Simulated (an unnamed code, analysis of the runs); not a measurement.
# A homologous series of junctions, from (CH2)2 chain with isocyanide ends, between Au (111) faces with adatoms, part 4 of 5

Aim: the decay constant of the conductance with molecular length.

unnamed code; DFT PBE, plane waves, PAW; relaxation of a junction, electrodes held but for their tips (the session's first sound run).

So far, conductance of the junction (G₀): step 3 (the open system, 84 atoms, molecule alkane C2, isocyanide …) 0.00110; step 6 (90 atoms, molecule alkane C4, isocyanide ends, units 4) 1.3e-4.

**8. Relaxing the junction, 96 atoms, molecule alkane C6, isocyanide ends, units 6**

This step: DFT PBE, plane waves, PAW; relaxation of a junction, electrodes held but for their tips (unnamed code).

System of this step: (CH2)6 chain with isocyanide ends, between Au (111) faces with adatoms. The cell holds 96 atoms: 74 Au, 8 C, 2 N and 12 H. Cell: a = 8.825 Å, b = 8.825 Å, c = 35.880 Å, α = 90.0°, β = 90.0°, γ = 60.0°. Electrodes: Au (111) 3x3 face with an adatom; the apex atoms were set 14.600 Å apart; the free molecule is [C-]#[N+]CCCCCC[N+]#[C-]. Regions: lower lead, 37 atoms (37 Au); bridge, 22 atoms (8 C, 2 N and 12 H); upper lead, 37 atoms (37 Au). The structure is stacked along c, and the current runs across the ab planes.

The bridge and the electrodes' tips relax, while 72 atoms stay at the lead's spacing, so that the ends still repeat as a lead.

File input.yaml:

```yaml
crystal:
  lattice:
    - [8.8246926292, 0.0, 0.0]
    - [4.4123463146, 7.6424079975, 0.0]
    - [0.0, 0.0, 35.8796603065]
  atoms:
    - { symbol: Au, position: [0.722222222, 0.722222222, 0.0] }
    - { symbol: Au, position: [0.722222222, 0.055555556, 0.0] }
    - { symbol: Au, position: [0.722222222, 0.388888889, 0.0] }
    - { symbol: Au, position: [0.055555556, 0.722222222, 0.0] }
    - { symbol: Au, position: [0.055555556, 0.055555556, 0.0] }
    - { symbol: Au, position: [0.055555556, 0.388888889, 0.0] }
    - { symbol: Au, position: [0.388888889, 0.722222222, 0.0] }
    - { symbol: Au, position: [0.388888889, 0.055555556, 0.0] }
    - { symbol: Au, position: [0.388888889, 0.388888889, 0.0] }
    - { symbol: Au, position: [0.833333333, 0.833333333, 0.066939795] }
    - { symbol: Au, position: [0.833333333, 0.166666667, 0.066939795] }
    - { symbol: Au, position: [0.833333333, 0.5, 0.066939795] }
    - { symbol: Au, position: [0.166666667, 0.833333333, 0.066939795] }
    - { symbol: Au, position: [0.166666667, 0.166666667, 0.066939795] }
    - { symbol: Au, position: [0.166666667, 0.5, 0.066939795] }
    - { symbol: Au, position: [0.5, 0.833333333, 0.066939795] }
    - { symbol: Au, position: [0.5, 0.166666667, 0.066939795] }
    - { symbol: Au, position: [0.5, 0.5, 0.066939795] }
    - { symbol: Au, position: [0.944444444, 0.944444444, 0.133879591] }
    - { symbol: Au, position: [0.944444444, 0.277777778, 0.133879591] }
    - { symbol: Au, position: [0.944444444, 0.611111111, 0.133879591] }
    - { symbol: Au, position: [0.277777778, 0.944444444, 0.133879591] }
    - { symbol: Au, position: [0.277777778, 0.277777778, 0.133879591] }
    - { symbol: Au, position: [0.277777778, 0.611111111, 0.133879591] }
    - { symbol: Au, position: [0.611111111, 0.944444444, 0.133879591] }
    - { symbol: Au, position: [0.611111111, 0.277777778, 0.133879591] }
    - { symbol: Au, position: [0.611111111, 0.611111111, 0.133879591] }
    - { symbol: Au, position: [0.055555556, 0.055555556, 0.200819386] }
    - { symbol: Au, position: [0.055555556, 0.388888889, 0.200819386] }
    - { symbol: Au, position: [0.055555556, 0.722222222, 0.200819386] }
[... 7 lines left out ...]
    - { symbol: C, position: [0.431951082, 0.499999374, 0.317270899] }
    - { symbol: "N", position: [0.392780242, 0.499999014, 0.348468481] }
    - { symbol: C, position: [0.343805135, 0.499998609, 0.386517715] }
    - { symbol: C, position: [0.480216101, 0.499998613, 0.412619204] }
    - { symbol: C, position: [0.431418411, 0.499998367, 0.453493003] }
    - { symbol: C, position: [0.568585729, 0.499998247, 0.479567274] }
    - { symbol: C, position: [0.51978766, 0.499998333, 0.520441058] }
    - { symbol: C, position: [0.65619819, 0.499998626, 0.546542636] }
    - { symbol: "N", position: [0.607222134, 0.499999086, 0.584591831] }
    - { symbol: C, position: [0.568050426, 0.49999942, 0.615789374] }
    - { symbol: H, position: [0.215418972, 0.61594899, 0.391281169] }
    - { symbol: H, position: [0.33136978, 0.38404792, 0.391281079] }
    - { symbol: H, position: [0.49322172, 0.615095715, 0.40689535] }
    - { symbol: H, position: [0.608318881, 0.384901718, 0.406895291] }
    - { symbol: H, position: [0.303475527, 0.615476202, 0.459089636] }
    - { symbol: H, position: [0.418953331, 0.384520501, 0.45908958] }
    - { symbol: H, position: [0.696528593, 0.384520323, 0.473970679] }
    - { symbol: H, position: [0.581050904, 0.615476039, 0.473970678] }
    - { symbol: H, position: [0.506782, 0.384901273, 0.52616493] }
    - { symbol: H, position: [0.391684763, 0.61509524, 0.526164887] }
    - { symbol: H, position: [0.668633763, 0.615949161, 0.541779233] }
    - { symbol: H, position: [0.784584385, 0.384048022, 0.541779345] }
[... 29 lines left out ...]
    - { symbol: Au, position: [0.611111111, 0.944444444, 0.933060205] }
    - { symbol: Au, position: [0.611111111, 0.277777778, 0.933060205] }
    - { symbol: Au, position: [0.944444444, 0.611111111, 0.933060205] }
    - { symbol: Au, position: [0.944444444, 0.944444444, 0.933060205] }
    - { symbol: Au, position: [0.944444444, 0.277777778, 0.933060205] }
    - { symbol: Au, position: [0.277777778, 0.611111111, 0.933060205] }
    - { symbol: Au, position: [0.277777778, 0.944444444, 0.933060205] }
    - { symbol: Au, position: [0.277777778, 0.277777778, 0.933060205] }
kpoints:
  mp_grid: { grid: [2, 2, 1] }
scf:
  occupations: { method: fermi_dirac, width: 0.1 }
hamiltonian:
  xc: pbe
relax:
  constraints:
    - { sites: [0, 1, 2, 3, 4, 5, 6, 7, 8, 9, 10, 11, 12, 13, 14, 15, 16, 17, 18, 19, 20, 21, 22, 23, 24, 25, 26, 27, 28, 29, 30, 31, 32, 33, 34, 35, 60, 61, 62, 63, 64, 65, 66, 67, 68, 69, 70, 71, 72, 73, 74, 75, 76, 77, 78, 79, 80, 81, 82, 83, 84, 85, 86, 87, 88, 89, 90, 91, 92, 93, 94, 95] }
  f_tol: 0.05
  max_steps: 35
```

Command:

```
> dft run input.yaml --threads 16 --pin off --max-ram 61440MiB --backend cuda --events-out ev --progress --plain --runs-dir out --max-vram 78GiB
```

Numbers of over 12 decimals in the logs are rounded to 6 here.

Output:

```text
[...]
SCF 1 converged in 7 iterations: F = -976008.007532 eV  dr2 = 5.84e-5
[...]
SCF 2 converged in 6 iterations: F = -976008.124597 eV  dr2 = 1.51e-5
[...]
SCF 3 converged in 6 iterations: F = -976008.173193 eV  dr2 = 2.72e-6
[...]
SCF 4 converged in 9 iterations: F = -976008.137781 eV  dr2 = 1.05e-8
[...]
SCF 5 converged in 8 iterations: F = -976008.183881 eV  dr2 = 4.67e-8
[...]
- { symbol: Au, position: [0.277778, 0.944444, 0.732241] }
    - { symbol: Au, position: [0.611111111, 0.277778, 0.732241] }
    - { symbol: Au, position: [0.611111, 0.611111111, 0.732241] }
    - { symbol: Au, position: [0.611111, 0.944444, 0.732241] }
    - { symbol: Au, position: [0.944444, 0.277778, 0.732241] }
[...]
- { symbol: Au, position: [0.944444, 0.277778, 0.933060] }
    - { symbol: Au, position: [0.277778, 0.611111111, 0.933060] }
    - { symbol: Au, position: [0.277778, 0.944444, 0.933060] }
    - { symbol: Au, position: [0.277778, 0.277778, 0.933060] }
[key lines of the parts left out:]
SCF converged after 4 iterations
```

Elapsed: 17 s, on 1 × NVIDIA GB200 with 16 threads of Arm Neoverse V2, shared host; peak memory 1.9 GiB; 52 s of CPU time.

Relaxation path:

| step | energy less that of the first step (eV) | largest force component (eV/Å) |
| --- | --- | --- |
| 1 | 0.0000 | 1.0492 |
| 2 | -0.1171 | 0.6199 |
| 3 | -0.1657 | 0.1388 |
| 4 | -0.1302 | 0.9369 |
| 5 | -0.1763 | 0.4154 |
| 6 | -0.1784 | 0.1469 |
| 7 | -0.1787 | 0.0100 |
| 8 | -0.1787 | 0.0104 |

Relaxation step 4 was tried and not accepted.

The atoms that moved most (Å):

| atom | dx | dy | dz | length |
| --- | --- | --- | --- | --- |
| C47 | -0.271 | -0.003 | 0.070 | 0.280 |
| C38 | 0.271 | 0.003 | -0.070 | 0.280 |
| N46 | -0.241 | -0.003 | 0.075 | 0.252 |
| N39 | 0.241 | 0.003 | -0.075 | 0.252 |
| H59 | -0.180 | -0.004 | 0.141 | 0.228 |
| H48 | 0.180 | 0.004 | -0.141 | 0.228 |
| H58 | -0.178 | -0.003 | 0.142 | 0.228 |
| H49 | 0.178 | 0.003 | -0.142 | 0.228 |

The largest force component on a free atom ends at 0.010 eV/Å, under the limit of 0.05. The apex atoms end 14.68 Å apart, and their nearest bridge atoms lie at 1.95 Å (Au–C) and 1.95 Å (Au–C).

**9. Transmission, 96 atoms, molecule alkane C6, isocyanide ends, units 6**

This step: DFT PBE, plane waves, PAW; transmission of a junction between electrodes (unnamed code).

The transmission is computed for this geometry in the same way.

File input.yaml:

```yaml
crystal:
  lattice:
    - [8.8246926292, 0.0, 0.0]
    - [4.4123463146, 7.6424079975, 0.0]
    - [0.0, 0.0, 35.8796603065]
  atoms:
    - { symbol: Au, position: [0.722222222, 0.722222222, 1.1e-08] }
    - { symbol: Au, position: [0.722222222, 0.055555556, 1.1e-08] }
    - { symbol: Au, position: [0.722222222, 0.388888889, 1.1e-08] }
    - { symbol: Au, position: [0.055555556, 0.722222222, 1.1e-08] }
    - { symbol: Au, position: [0.055555556, 0.055555556, 1.1e-08] }
    - { symbol: Au, position: [0.055555556, 0.388888889, 1.1e-08] }
    - { symbol: Au, position: [0.388888889, 0.722222222, 1.1e-08] }
    - { symbol: Au, position: [0.388888889, 0.055555556, 1.1e-08] }
    - { symbol: Au, position: [0.388888889, 0.388888889, 1.1e-08] }
    - { symbol: Au, position: [0.833333333, 0.833333333, 0.0669398065] }
    - { symbol: Au, position: [0.833333333, 0.166666667, 0.0669398065] }
    - { symbol: Au, position: [0.833333333, 0.5, 0.0669398065] }
    - { symbol: Au, position: [0.166666667, 0.833333333, 0.0669398065] }
    - { symbol: Au, position: [0.166666667, 0.166666667, 0.0669398065] }
    - { symbol: Au, position: [0.166666667, 0.5, 0.0669398065] }
    - { symbol: Au, position: [0.5, 0.833333333, 0.0669398065] }
    - { symbol: Au, position: [0.5, 0.166666667, 0.0669398065] }
    - { symbol: Au, position: [0.5, 0.5, 0.0669398065] }
    - { symbol: Au, position: [0.944444444, 0.944444444, 0.133879602] }
    - { symbol: Au, position: [0.944444444, 0.277777778, 0.133879602] }
    - { symbol: Au, position: [0.944444444, 0.611111111, 0.133879602] }
    - { symbol: Au, position: [0.277777778, 0.944444444, 0.133879602] }
    - { symbol: Au, position: [0.277777778, 0.277777778, 0.133879602] }
    - { symbol: Au, position: [0.277777778, 0.611111111, 0.133879602] }
    - { symbol: Au, position: [0.611111111, 0.944444444, 0.133879602] }
    - { symbol: Au, position: [0.611111111, 0.277777778, 0.133879602] }
    - { symbol: Au, position: [0.611111111, 0.611111111, 0.133879602] }
    - { symbol: Au, position: [0.055555556, 0.055555556, 0.2008193975] }
    - { symbol: Au, position: [0.055555556, 0.388888889, 0.2008193975] }
    - { symbol: Au, position: [0.055555556, 0.722222222, 0.2008193975] }
[... 7 lines left out ...]
    - { symbol: C, position: [0.4625207211, 0.5003509964, 0.3153272153] }
    - { symbol: "N", position: [0.4199034644, 0.5003952862, 0.3463808739] }
    - { symbol: C, position: [0.3659327918, 0.5003879864, 0.3835435567] }
    - { symbol: C, position: [0.4954921338, 0.5001681948, 0.4120157225] }
    - { symbol: C, position: [0.4364065098, 0.5000969861, 0.4520379711] }
    - { symbol: C, position: [0.5635934902, 0.4999030139, 0.4810222559] }
    - { symbol: C, position: [0.5045078662, 0.4998318052, 0.5210445046] }
    - { symbol: C, position: [0.6340672082, 0.4996120136, 0.5495166703] }
    - { symbol: "N", position: [0.5800965356, 0.4996047138, 0.5866793532] }
    - { symbol: C, position: [0.5374792789, 0.4996490036, 0.6177330118] }
    - { symbol: H, position: [0.2355018243, 0.6164883291, 0.3873507255] }
    - { symbol: H, position: [0.3513584725, 0.3844202586, 0.3873194114] }
    - { symbol: H, position: [0.5095820009, 0.615603545, 0.4071254439] }
    - { symbol: H, position: [0.624898524, 0.3846196748, 0.4070916534] }
    - { symbol: H, position: [0.3058718513, 0.615482934, 0.4565055073] }
    - { symbol: H, position: [0.4210713129, 0.3848022152, 0.4564736559] }
    - { symbol: H, position: [0.6941281487, 0.384517066, 0.4765547197] }
    - { symbol: H, position: [0.5789286871, 0.6151977848, 0.4765865711] }
    - { symbol: H, position: [0.4904179991, 0.384396455, 0.5259347832] }
    - { symbol: H, position: [0.375101476, 0.6153803252, 0.5259685737] }
    - { symbol: H, position: [0.6486415275, 0.6155797414, 0.5457408156] }
    - { symbol: H, position: [0.7644981757, 0.3835116709, 0.5457095016] }
[... 29 lines left out ...]
    - { symbol: Au, position: [0.611111111, 0.944444444, 0.933060216] }
    - { symbol: Au, position: [0.611111111, 0.277777778, 0.933060216] }
    - { symbol: Au, position: [0.944444444, 0.611111111, 0.933060216] }
    - { symbol: Au, position: [0.944444444, 0.944444444, 0.933060216] }
    - { symbol: Au, position: [0.944444444, 0.277777778, 0.933060216] }
    - { symbol: Au, position: [0.277777778, 0.611111111, 0.933060216] }
    - { symbol: Au, position: [0.277777778, 0.944444444, 0.933060216] }
    - { symbol: Au, position: [0.277777778, 0.277777778, 0.933060216] }
kpoints:
  mp_grid: { grid: [4, 4, 1] }
scf:
  occupations: { method: fermi_dirac, width: 0.1 }
hamiltonian:
  xc: pbe
output:
  transmission: { leads: [[87, 0]], e_range: [-0.7, 0.7], de: 0.035, kmesh: [4, 4] }
  dos: { projected: true, e_range: [-5, 4] }
  write_potential: true
  write_density: true
  volumetric_format: npy
```

Output:

```text
[...]
Crystal: 96 atoms, lattice volume = 2419.793 Å³
Basis set: ecut = 420 eV, 47273 PW (Γ)
Bands: 876, of which v1, the nominal top of the filled ones, is band 730 counted from 1 (729 counted from 0)
Symmetry: 2 space group operations
[...]
k-points: 10 of 16
[...]
transmission: 540 of 540 steps passed
[...]
SCF converged after 9 iterations
[...]
--- Transmission ---
  basis      : 595 plane waves across, 54 finite elements along
  points     : 10, standing for a mesh of 4 x 4
  on the GPU : 10 of these points
[...]
filled         : 1.1 meV under the level at which it is neutral
    channels       : 7.687500e0 a spin
[...]
junction   : crystal 0 to crystal 0, -0.50 to 32.97 Å
    transmission   : 2.305546e-5 a spin
[...]
resistance     : 3.7384e2 Ω µm² beyond half of each lead's own
```

The job ended after 3.9 min (1 × NVIDIA GB200 with 16 threads; peak memory 19 GiB; 29 min of CPU time).

The transmission, one spin by energy, zero at the Fermi level:

energy (eV), transmission, one spin and a bar:
```
   -0.700    0.00001 
   -0.665    0.00001 
   -0.630    0.00001 
   -0.595    0.00001 
   -0.560    0.00001 
   -0.525    0.00001 
   -0.490    0.00001 
   -0.420    0.00001 #
   -0.385    0.00001 #
   -0.350    0.00001 #
   -0.315    0.00001 #
   -0.280    0.00001 #
   -0.245    0.00001 #
   -0.210    0.00001 #
   -0.175    0.00001 #
   -0.140    0.00002 ##
   -0.105    0.00002 ##
   -0.070    0.00002 ##
   -0.035    0.00002 ##
    0.000    0.00002 ###
    0.035    0.00003 ###
    0.070    0.00003 ###
    0.105    0.00003 ####
    0.140    0.00003 ####
    0.175    0.00004 #####
    0.210    0.00004 ######
    0.245    0.00006 #######
    0.280    0.00006 ########
    0.315    0.00005 #######
    0.350    0.00006 ########
    0.385    0.00006 #########
    0.420    0.00007 ##########
    0.490    0.00009 #############
    0.525    0.00010 ###############
    0.560    0.00012 #################
    0.595    0.00013 ###################
    0.630    0.00015 ######################
    0.665    0.00018 ##########################
    0.700    0.00021 ##############################
```

The conductance is 2.3e-5 G₀. The conductance is 0.18 times that of the last run that gave one. The lead's Hamiltonian steps by 21.9 meV, which the program lets pass, though it counts in the error estimate. The largest term of the program's error estimate is 820 %, from band edges of the leads and from resonances.

**10. Landauer integrals, 96 atoms**

This step: Landauer integrals over the computed T(E), interpolated linearly between its energies (analysis of the runs above).

The thermopower is -19.8 μV/K. The Lorenz ratio is 1.02, where the Wiedemann-Franz law gives 1. These values rest on a semilocal level alignment and on the mesh across the current. Moving the level by up to 0.1 eV either way gives -22 to -19 μV/K.

[end of part 4 of 5]

[Logs are printed without paths, hosts, clocks, repeated set-up lines and the standing remarks that a program may print on its own settings, such as how far it seeks lower states.]

[Hosts, paths, dates, database ids (printed as entryN), source tags and the programs' standing remarks are cut or masked in the printed files.]
